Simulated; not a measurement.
# Lattice dynamics of Li2TaNbO4 (built on the sites of a database entry of LiNbO2)

Wanted: vibrations and spectra of Li2TaNbO4 (built on the sites of a database entry of LiNbO2); the cell is already relaxed. After the zone centre comes a 3×3×1 q mesh on a 9×9×4 k mesh.

Calculated with an electronic-structure code; DFT LDA, scalar-relativistic, plane waves, PAW.

The structure was built from a prototype and need not be the compound's stable phase.

### Step 1. The starting structure

Symmetry: P-6m2, No. 187, hexagonal system. The conventional cell has a = 2.866 Å, b = 2.866 Å, c = 10.248 Å, α = 90.00°, β = 90.00°, γ = 120.00°. Nearest to Li lie 6 O at 2.07 Å. Nb has 6 O at 2.11 Å nearest. Nearest to Ta lie 6 O at 2.11 Å. O has 3 Li at 2.07 Å and 3 Ta at 2.11 Å nearest. Nearest to O lie 3 Li at 2.07 Å and 3 Nb at 2.11 Å. Farther neighbours and most contacts between anions are not listed.

Coordinates:

```cif
data_structure
_symmetry_space_group_name_H-M 'P-6m2'
_symmetry_Int_Tables_number 187
_cell_length_a 2.8660
_cell_length_b 2.8660
_cell_length_c 10.2483
_cell_angle_alpha 90.000
_cell_angle_beta 90.000
_cell_angle_gamma 120.000
_cell_volume 72.90
loop_
_atom_site_label
_atom_site_type_symbol
_atom_site_symmetry_multiplicity
_atom_site_Wyckoff_symbol
_atom_site_fract_x
_atom_site_fract_y
_atom_site_fract_z
_atom_site_occupancy
Li1 Li 2 g 0.00000 0.00000 0.74955 1
Nb1 Nb 1 d 0.33333 0.66667 0.50000 1
Ta1 Ta 1 e 0.66667 0.33333 0.00000 1
O1 O 2 h 0.33333 0.66667 0.87157 1
O2 O 2 i 0.66667 0.33333 0.37238 1
```

### Step 2. Zone-centre response

The cell comes from relaxations at this level that are not shown. The zone centre comes first: it holds the modes that light can see, as far as symmetry allows. The response to a homogeneous field gives the Born charges and the dielectric tensor.

The input, input.yaml:

```yaml
crystal:
  lattice:
    - [2.8660296729, 2.8063e-06, 0.0]
    - [-1.4330172668, 2.4820531016, 0.0]
    - [0.0, 0.0, 10.2482946898]
  atoms:
    - { symbol: Li, position: [0.0, 0.0, -0.0004504352] }
    - { symbol: Li, position: [0.0, 0.0, 0.5004504352] }
    - { symbol: Nb, position: [0.3333333333, 0.6666666667, 0.75] }
    - { symbol: Ta, position: [0.6666666667, 0.3333333333, 0.25] }
    - { symbol: O, position: [0.3333333333, 0.6666666667, 0.1215667146] }
    - { symbol: O, position: [0.6666666667, 0.3333333333, 0.6223846146] }
    - { symbol: O, position: [0.3333333333, 0.6666666667, 0.3784332854] }
    - { symbol: O, position: [0.6666666667, 0.3333333333, 0.8776153854] }
kpoints:
  mp_grid: { grid: [9, 9, 4] }
hamiltonian:
  xc: lda
scf:
  occupations: { method: fixed }
output:
  eigenvalues: true
phonons:
  method: dfpt
  dielectric: true
  rigid_motions: translations
```

Run with:

```console
$ dft run input.yaml --threads 8 --pin off --max-ram 14336MiB --backend cpu --events-out ev --progress --plain --runs-dir out
```

Numbers of over 12 decimals in the logs are rounded to 6 here.

What it wrote:

```text
Engine: dft, aarch64-unknown-linux-gnu
Pseudopotentials: kind: paw
Pseudopotential: Li, paw, valence charge 3, recommended cutoff 420 eV (normal), Li.paw
Pseudopotential: Nb, paw, valence charge 13, recommended cutoff 420 eV (normal), Nb.paw
Pseudopotential: Ta, paw, valence charge 13, recommended cutoff 420 eV (normal), Ta.paw
Pseudopotential: O, paw, valence charge 6, recommended cutoff 420 eV (normal), O.paw
Functional definition: SPW92
  exchange = slater_x
  correlation = pw_c
Crystal: 8 atoms, lattice volume = 72.903 Å³
Basis set: ecut = 420 eV, 1439 PW (Γ), exchange–correlation on 40×40×144 points (8 copies of the dense FFT grid, shifted against one another)
Bands: 36, of which v1, the nominal top of the filled ones, is band 28 counted from 1 (27 counted from 0)
Symmetry: 12 space group operations
k-points: 95 of 324 (irreducible under 2 space group operations, time reversal used)
Non-local potential: Li, projectors of the file, l = 0: 3, l = 1: 2, l = 2: 1
Non-local potential: Nb, projectors of the file, l = 0: 3, l = 1: 2, l = 2: 2, l = 3: 1
Non-local potential: Ta, projectors of the file, l = 0: 3, l = 1: 2, l = 2: 2, l = 3: 1
Non-local potential: O, projectors of the file, l = 0: 2, l = 1: 2, l = 2: 1
PAW form: soft (Blöchl's): semilocal exchange-correlation on the pseudo side does not see the compensation charge
PAW frozen core: Nb, regenerated for the run's functional, and the local potential with it (the file was generated under x = pbe(κ = 0.804, μ = 0.219515), c = pbe(β = 0.066725))
PAW frozen core: Ta, regenerated for the run's functional, and the local potential with it (the file was generated under x = pbe(κ = 0.804, μ = 0.219515), c = pbe(β = 0.066725))
PAW frozen core: O, regenerated for the run's functional, and the local potential with it (the file was generated under x = pbe(κ = 0.804, μ = 0.219515), c = pbe(β = 0.066725))
PAW one-centre angular grid: Li, 110 points (default); XC on 64 Gauss nodes
PAW one-centre angular grid: Nb, 590 points (default); XC on 64 Gauss nodes
PAW one-centre angular grid: Ta, 590 points (default); XC on 64 Gauss nodes
PAW one-centre angular grid: O, 110 points (default); XC on 64 Gauss nodes
Initial density: superposition of atomic densities (neutral atoms: chi_scale 0, normalization atom), corrected by the library's trained network
Initial wavefunctions: pseudopotential atomic-orbital guess
Functional: x = slater, c = lda
SCF iter   1: F=—  HF=-16759.879453 eV  |F-HF|=—  |Δ(HF+E_count)|=         —  Δρ=2.39e-2  dr2=3.75e-1  ethr=1.77e-3  ⟨swp⟩=5.0  Hψ=13266  notcnv=0  defer=565
preconditioner: auto → Resta (q_TF=auto, 2.611 Å⁻¹)  ε∞=5.7  [insulator: Δε(μ)=1.399 eV  Ē_g=12.054 eV  n_scr=26 (ndim 8)  ℏωp=26.1 eV  f_vac=0.000  ε∞_Penn≈5.7]
SCF iter   2: F=—  HF=-16759.790053 eV  |F-HF|=—  |Δ(HF+E_count)|=   8.94e-2  Δρ=8.05e-3  dr2=2.64e-2  ethr=6.70e-4  ⟨swp⟩=2.3  Hψ=5588  notcnv=0  defer=552
SCF iter   3: F=—  HF=-16759.783219 eV  |F-HF|=—  |Δ(HF+E_count)|=   6.83e-3  Δρ=3.58e-3  dr2=6.76e-3  ethr=4.71e-5  ⟨swp⟩=2.0  Hψ=4909  notcnv=0  defer=570
SCF iter   4: F=—  HF=-16759.781447 eV  |F-HF|=—  |Δ(HF+E_count)|=   1.77e-3  Δρ=1.25e-3  dr2=1.01e-3  ethr=1.21e-5  ⟨swp⟩=2.8  Hψ=5611  notcnv=0  defer=562
SCF iter   5: F=—  HF=-16759.781184 eV  |F-HF|=—  |Δ(HF+E_count)|=   2.63e-4  Δρ=4.15e-4  dr2=1.60e-4  ethr=1.80e-6  ⟨swp⟩=2.0  Hψ=4912  notcnv=0  defer=539
SCF iter   6: F=—  HF=-16759.781144 eV  |F-HF|=—  |Δ(HF+E_count)|=   3.91e-5  Δρ=8.29e-5  dr2=1.81e-5  ethr=2.86e-7  ⟨swp⟩=2.0  Hψ=4374  notcnv=0  defer=183
SCF iter   7: F=—  HF=-16759.781140 eV  |F-HF|=—  |Δ(HF+E_count)|=   4.65e-6  Δρ=2.48e-5  dr2=1.26e-6  ethr=3.22e-8  ⟨swp⟩=2.0  Hψ=4311  notcnv=0  defer=169
SCF iter   8: F=—  HF=-16759.781144 eV  |F-HF|=—  |Δ(HF+E_count)|=   4.61e-6  Δρ=6.91e-6  dr2=5.12e-8  ethr=2.25e-9  ⟨swp⟩=2.0  Hψ=5826  notcnv=0  defer=169
SCF iter   9: F=—  HF=-16759.781144 eV  |F-HF|=—  |Δ(HF+E_count)|=   1.13e-8  Δρ=1.11e-6  dr2=9.94e-10  ethr=9.14e-11  ⟨swp⟩=2.0  Hψ=5681  notcnv=0  defer=169
SCF iter  10: F=-16759.781144 eV  HF=-16759.781144 eV  |F-HF|=7.28e-12  |Δ(HF+E_count)|=  1.09e-11  Δρ=2.20e-7  dr2=3.00e-11  ethr=1.00e-12  ⟨swp⟩=12.4  Hψ=18983  notcnv=0
SCF 1 converged in 10 iterations: F = -16759.781144 eV  dr2 = 3.00e-11
  greatest PAW one-centre occupation: 1.000 electrons in one spin orbital (limit 2), on the Li atom at site 1 (counted from 0), in its partial waves of l = 0
NSCF: frozen V_eff on 4 k-points
DFPT response loops at Γ: preconditioner auto → Resta (q_TF=auto, 2.611 Å⁻¹)  ε∞=6.2 (no band partly filled); β = 1.00, the filter's whole step (`scf.mixing.beta` (0.50) is not read by the response loops at its default; to damp them type it under 1.00, their step now; it binds the ground state too); Broyden in place of MSR1
── the response to a field inside a basis, on 10×10×4 k-points: an SCF that follows is theirs, and a resumed run solves both again ──
Bands: 29, of which v1, the nominal top of the filled ones, is band 28 counted from 1 (27 counted from 0)
k-points: 60 of 400 (irreducible under 4 space group operations, time reversal used)
Initial density: handed on by an earlier stage of this run
Initial wavefunctions: pseudopotential atomic-orbital guess (no wavefunctions were taken with the density)
Eigensolver: Dense (60 Hₖ)
SCF iter   1: F=—  HF=-16759.739777 eV  |F-HF|=—  |Δ(HF+E_count)|=         —  Δρ=5.75e-4  dr2=5.25e-5  ethr=1.00e-1
preconditioner: auto → Resta (q_TF=auto, 2.611 Å⁻¹)  ε∞=6.7  [insulator: Δε(μ)=1.700 eV  Ē_g=10.943 eV  n_scr=26 (ndim 8)  ℏωp=26.1 eV  f_vac=0.000  ε∞_Penn≈6.7]
SCF iter   2: F=—  HF=-16759.739760 eV  |F-HF|=—  |Δ(HF+E_count)|=   1.65e-5  Δρ=2.47e-4  dr2=1.71e-5  ethr=9.38e-8
SCF iter   3: F=—  HF=-16759.739757 eV  |F-HF|=—  |Δ(HF+E_count)|=   3.36e-6  Δρ=1.18e-4  dr2=2.58e-6  ethr=3.05e-8
SCF iter   4: F=-16759.739756 eV  HF=-16759.739756 eV  |F-HF|=5.83e-8  |Δ(HF+E_count)|=   6.97e-7  Δρ=1.11e-5  dr2=9.33e-8  ethr=4.61e-9
SCF 1 converged in 4 iterations: F = -16759.739756 eV  dr2 = 9.33e-8
DFPT response loops at Γ: preconditioner auto → Resta (q_TF=auto, 2.611 Å⁻¹)  ε∞=5.9 (no band partly filled); β = 1.00, the filter's whole step (`scf.mixing.beta` (0.50) is not read by the response loops at its default; to damp them type it under 1.00, their step now; it binds the ground state too); Broyden in place of MSR1
WARN: field response: ε∞ stands inside a basis, on 10×10×4 points; the force constants stand on the 9×9×4 k-mesh, whose period is 11.98 times the interband length at k = (0.0000, 0.0000, 0.0000), direct gap 1.551 eV, under 14: take them and everything formed from them as unconverged, and compare with a denser kpoints.mp_grid
SCF converged after 10 iterations
Free energy (F): -16759.781144 eV
Harris-Foulkes:  -16759.781144 eV  (|F-HF|=7.28e-12)
Internal energy: -16759.781144 eV  (E = F + TS)
E sigma→0 (E₀):  -16759.781144 eV
Fermi energy:    14.348014 eV
--- Per-component energies (eV) ---
  E_band       = -336.351656
  E_kinetic    = 1517.810786
  E_local      = -2990.334760  (includes V_loc(G=0)·N_el)
  E_nonlocal   = 277.118189
  E_hartree    = 1042.697262
  E_xc         = -709.132449
  E_vxc        = -825.949612  (∫ρ·V_xc dr)
  E_paw        = -11740.688869  (= ΣΔE_a)
  E_vpaw       = -400.401361  (= ΣTr[D̂ρ^β])
  E_aug_tail   = 0.010521  (compensation charges beyond the density's cutoff)
  E_ewald      = -4158.334107
  E_core_change = 1.072283  (= ΣΔE_core)
  E_smearing   = -0.000000  (= −TS)
  E_closure    = 0.000000  (closes the sum)
  Σ components = -16759.781144   (vs F -16759.781144, Δ=0.00e0)
--- Band table (eV; the first three rows and the last of 95) ---
  k-point 0: bands = [... 24 lower, 9.6775, 10.3922, 13.7796, 14.3480, 15.8993, 15.8993, 16.4439, 16.4439, ... 4 higher]
  k-point 1: bands = [... 24 lower, 9.6659, 10.1515, 13.8742, 14.3097, 15.9018, 15.9018, 16.4413, 16.4413, ... 4 higher]
  k-point 2: bands = [... 24 lower, 9.6490, 9.6490, 13.9897, 14.2474, 15.9045, 15.9045, 16.4388, 16.4388, ... 4 higher]
  k-point 94: bands = [... 24 lower, 9.7312, 9.7976, 12.7724, 13.0653, 16.5957, 17.1709, 17.7740, 18.3367, ... 4 higher]
--- Phonons (Γ-DFPT): 10 representative perturbations + reference, on 95 of 324 k-points (Σ response iterations 35) ---
  k mesh reduced under 2 symmetry operations, with k and −k counted as one. Each operation leaves every solved perturbation unchanged. A smaller set is not considered because the run solves the response to a homogeneous field
  ASR residual: 1.177e-4 → 0.000e0 eV/Å²; symmetrization residual: 1.963e-4 eV/Å²
  ASR residual per site (eV/Å²): 7.42e-5 7.42e-5 5.61e-5 3.61e-5 1.08e-5 1.18e-4 1.08e-5 1.18e-4
  Γ frequencies (cm⁻¹): 0.00 0.00 0.00 65.25 65.25 129.90 225.03 225.03 232.12 232.12 424.58 431.20 431.20 436.86 436.86 437.38 437.38 469.62 469.62 503.91 619.39 645.36 691.30 710.47
  ε∞ (high-frequency dielectric tensor):
       10.250143    -0.000000     0.000000
       -0.000000    10.250143     0.000000
        0.000000     0.000000     3.859819
  ε⁰ (static dielectric tensor: ions relaxed, cell fixed):
       17.008563    -0.000000     0.000000
       -0.000000    17.008563    -0.000000
        0.000000    -0.000000     8.790146
  ε⁰ − ε∞ (ionic part):
        6.758420    -0.000000     0.000000
       -0.000000     6.758420    -0.000000
        0.000000    -0.000000     4.930327
  softest optical mode at Γ: 65.25 cm⁻¹; the repairs (sum rule, projections) moved no ω² at Γ by more than (13.69 cm⁻¹)²
  Born effective charges Z* (e; rows j = field, columns β = displacement):
    site 0:
         1.11219   -0.00000    0.00000
        -0.00000    1.11219    0.00000
         0.00000    0.00000    1.70650
    site 1:
         1.11219   -0.00000    0.00000
        -0.00000    1.11219    0.00000
         0.00000    0.00000    1.70650
    site 2:
         2.49779   -0.00000    0.00000
        -0.00000    2.49779    0.00000
         0.00000    0.00000    1.41840
    site 3:
         2.76621   -0.00000    0.00000
        -0.00000    2.76621    0.00000
         0.00000    0.00000    1.50513
    site 4:
        -1.93670    0.00000   -0.00000
         0.00000   -1.93670    0.00000
        -0.00000   -0.00000   -1.60941
    site 5:
        -1.80750    0.00000   -0.00000
         0.00000   -1.80750   -0.00000
        -0.00000   -0.00000   -1.55885
    site 6:
        -1.93670    0.00000   -0.00000
         0.00000   -1.93670   -0.00000
        -0.00000   -0.00000   -1.60941
    site 7:
        -1.80750    0.00000   -0.00000
         0.00000   -1.80750    0.00000
        -0.00000   -0.00000   -1.55885
  Z* charge neutrality: 5.005e-3 e pre-enforcement
  solved inside a basis spanned on kpoints, on 10×10×4 k-points, its susceptibility summed on 16×16×4: ε∞ is read to err by 4.7e-2, Z* by 1.6e-2 e (field_mesh: kpoints solves on kpoints); Z* is corrected for what the basis lacks
  optical modes at Γ without the LO–TO term, one row a degenerate level:
      ω (cm⁻¹)  modes    IR ((D/Å)²/amu)
         65.25      2             0.0000
        129.90      1             0.0001
        225.03      2             0.0000
        232.12      2            11.4225
        424.58      1            26.6661
        431.20      2             0.0000
        436.86      2            29.4725
[...]
optical modes at Γ + LO–TO along q̂ = [1.0000, 0.0000, 0.0000]:
      ω (cm⁻¹)  modes    IR ((D/Å)²/amu)
[...]
optical modes at Γ + LO–TO along q̂ = [0.0000, 1.0000, 0.0000]:
      ω (cm⁻¹)  modes    IR ((D/Å)²/amu)
[...]
optical modes at Γ + LO–TO along q̂ = [0.0000, 0.0000, 1.0000]:
      ω (cm⁻¹)  modes    IR ((D/Å)²/amu)
[...]
225.03      2             0.0000
        232.12      2            11.4225
        431.20      2             0.0000
        436.86      2            29.4725
        437.38      2             0.0000
        469.62      2            21.0823
        503.91      1             0.0000
        546.92      1             5.8558
        645.36      1             0.0000
        691.30      1             0.0000
        702.67      1             5.7911
        733.69      1            22.9816
```

The job ended after 65 s (8 threads of Arm Neoverse V2, shared host; peak memory 1.3 GiB).

In the SCF lines HF is the Harris–Foulkes energy and dr2 the Hartree energy of the density residual, in eV; the loop may stop once dr2 is under the threshold and the program's other checks hold. Hψ counts applications of the Hamiltonian.

This step gave:

- gap on the k-mesh: 1.551 eV
- volume per atom: 9.113 Å³
- sum-rule residual before enforcement: 1.18e-4 eV/Å²
- miss of the charge sum rule: 0.005005 e
- estimated error of the dielectric tensor: 0.04678
- estimated error of the Born charges: 0.01597 e
- point group: -6m2
- highest optical mode at the zone centre (no LO-TO term): 710.5 cm⁻¹
- lowest optical zone-centre mode: 65.25 cm⁻¹
- mean high-frequency dielectric constant: 8.12
- largest Born charge (third of the trace): 2.346 e
- mean static dielectric constant: 14.27
- top of the zone-centre spectrum with the field: 733.7 cm⁻¹

Without the LO-TO term. Patterns of degenerate modes are one choice out of their space. The modes at Γ (shares of kinetic energy by element, %):

| mode | frequency (cm⁻¹) | symmetry | Li % | Nb % | Ta % | O % |
| --- | --- | --- | --- | --- | --- | --- |
| 1 | 0.0 | acoustic | 4 | 26 | 51 | 18 |
| 2 | 0.0 | acoustic | 4 | 26 | 51 | 18 |
| 3 | 0.0 | acoustic | 4 | 26 | 51 | 18 |
| 4 | 65.2 | E' | 0 | 47 | 33 | 19 |
| 5 | 65.2 | E' | 0 | 47 | 33 | 19 |
| 6 | 129.9 | A2'' | 0 | 48 | 34 | 18 |
| 7 | 225.0 | E'' | 98 | 0 | 0 | 2 |
| 8 | 225.0 | E'' | 98 | 0 | 0 | 2 |
| 9 | 232.1 | E' | 94 | 3 | 2 | 0 |
| 10 | 232.1 | E' | 94 | 3 | 2 | 0 |
| 11 | 424.6 | A2'' | 92 | 1 | 0 | 7 |
| 12 | 431.2 | E'' | 2 | 0 | 0 | 98 |
| 13 | 431.2 | E'' | 2 | 0 | 0 | 98 |
| 14 | 436.9 | E' | 1 | 0 | 13 | 86 |
| 15 | 436.9 | E' | 1 | 0 | 13 | 86 |
| 16 | 437.4 | E'' | 0 | 0 | 0 | 100 |
| 17 | 437.4 | E'' | 0 | 0 | 0 | 100 |
| 18 | 469.6 | E' | 0 | 23 | 0 | 77 |
| 19 | 469.6 | E' | 0 | 23 | 0 | 77 |
| 20 | 503.9 | A1' | 67 | 0 | 0 | 33 |
| 21 | 619.4 | A2'' | 4 | 10 | 11 | 76 |
| 22 | 645.4 | A1' | 0 | 0 | 0 | 100 |
| 23 | 691.3 | A1' | 33 | 0 | 0 | 67 |
| 24 | 710.5 | A2'' | 0 | 15 | 3 | 81 |

Displacements in mode 5 (65.2 cm⁻¹), the largest set to 1:
```
Li1 -0.01  0.23  0.00
Li2 -0.01  0.23  0.00
Nb3 -0.03  1.00  0.00
Ta4  0.02 -0.60  0.00
O5   0.02 -0.53  0.00
O6  -0.03  0.94  0.00
O7   0.02 -0.53  0.00
O8  -0.03  0.94  0.00
```

Displacements in mode 14 (436.9 cm⁻¹), the largest set to 1:
```
Li1  0.00 -0.15  0.00
Li2  0.00 -0.15  0.00
Nb3  0.00 -0.02  0.00
Ta4  0.00 -0.16  0.00
O5   0.00  1.00  0.00
O6   0.00  0.05  0.00
O7   0.00  1.00  0.00
O8   0.00  0.05  0.00
```

Optical modes at the zone centre, without and with the macroscopic field of the longitudinal modes; each column is sorted by frequency, so a row need not hold one and the same mode. Modes with and without the field, by row:

| rank among optical modes | no field (cm⁻¹) | q along (1, 0, 0) (cm⁻¹) | q along (0, 0, 1) (cm⁻¹) |
| --- | --- | --- | --- |
| 1 | 65.2 | 65.2 | 65.2 |
| 2 | 65.2 | 65.2 | 65.2 |
| 3 | 129.9 | 129.9 | 129.9 |
| 4 | 225 | 225 | 225 |
| 5 | 225 | 225 | 225 |
| 6 | 232.1 | 232.1 | 232.1 |
| 7 | 232.1 | 254.1 | 232.1 |
| 8 | 424.6 | 424.6 | 431.2 |
| 9 | 431.2 | 431.2 | 431.2 |
| 10 | 431.2 | 431.2 | 436.9 |
| 11 | 436.9 | 436.9 | 436.9 |
| 12 | 436.9 | 437.4 | 437.4 |
| 13 | 437.4 | 437.4 | 437.4 |
| 14 | 437.4 | 453.2 | 469.6 |
| 15 | 469.6 | 469.6 | 469.6 |
| 16 | 469.6 | 503.9 | 503.9 |
| 17 | 503.9 | 532.7 | 546.9 |
| 18 | 619.4 | 619.4 | 645.4 |
| 19 | 645.4 | 645.4 | 691.3 |
| 20 | 691.3 | 691.3 | 702.7 |
| 21 | 710.5 | 710.5 | 733.7 |

Born charge (rows field, columns displacement) (e), principal values of the symmetric part by kind of site:

| atom | atoms with these values | low | middle | high | mean |
| --- | --- | --- | --- | --- | --- |
| Li1 | 2 | 1.11 | 1.11 | 1.71 | 1.31 |
| Nb3 | 1 | 1.42 | 2.50 | 2.50 | 2.14 |
| Ta4 | 1 | 1.51 | 2.77 | 2.77 | 2.35 |
| O5 | 2 | -1.94 | -1.94 | -1.61 | -1.83 |
| O6 | 2 | -1.81 | -1.81 | -1.56 | -1.72 |

In full for O5:

```
-1.94  0.00  0.00
 0.00 -1.94  0.00
 0.00  0.00 -1.61
```

High-frequency dielectric tensor:

```
10.25  0.00  0.00
 0.00 10.25  0.00
 0.00  0.00  3.86
```

Static dielectric tensor (ions relaxed, fixed cell):

```
17.01  0.00  0.00
 0.00 17.01  0.00
 0.00  0.00  8.79
```

Transverse modes. Lines of the infrared spectrum (strongest = 100):

| position (cm⁻¹) | lines merged | relative intensity |
| --- | --- | --- |
| 65 | 1 | 0.0 |
| 130 | 1 | 0.0 |
| 225 | 1 | 0.0 |
| 232 | 1 | 39 |
| 425 | 1 | 90 |
| 431 | 1 | 0.0 |
| 437 | 2 | 100 |
| 470 | 1 | 72 |
| 504 | 1 | 0.0 |
| 619 | 1 | 26 |
| 645 | 1 | 0.0 |
| 691 | 1 | 0.0 |
| 710 | 1 | 0.9 |

Before it was imposed, the acoustic sum rule was missed by 1.2e-4 eV/Å² and the charge sum rule by 0.0050 e. Small misses are needed for a sound result but don't prove that mesh and cutoff are converged. The lowest optical mode is real, 65.2 cm⁻¹.

The log warns of the k mesh: “the force constants stand on the 9×9×4 k-mesh, whose period is 11.98 times the interband length at k = (0.0000, 0.0000, 0.0000), direct gap 1.551 eV, under 14: take them and everything formed from them as unconverged”.

(Part 1 of 2 ends here.)

[Logs are printed without paths, hosts, clocks, repeated set-up lines and the standing remarks that a program may print on its own settings, such as how far it seeks lower states.]

[Hosts, paths, dates, database ids (printed as entryN), source tags and the programs' standing remarks are cut or masked in the printed files.]
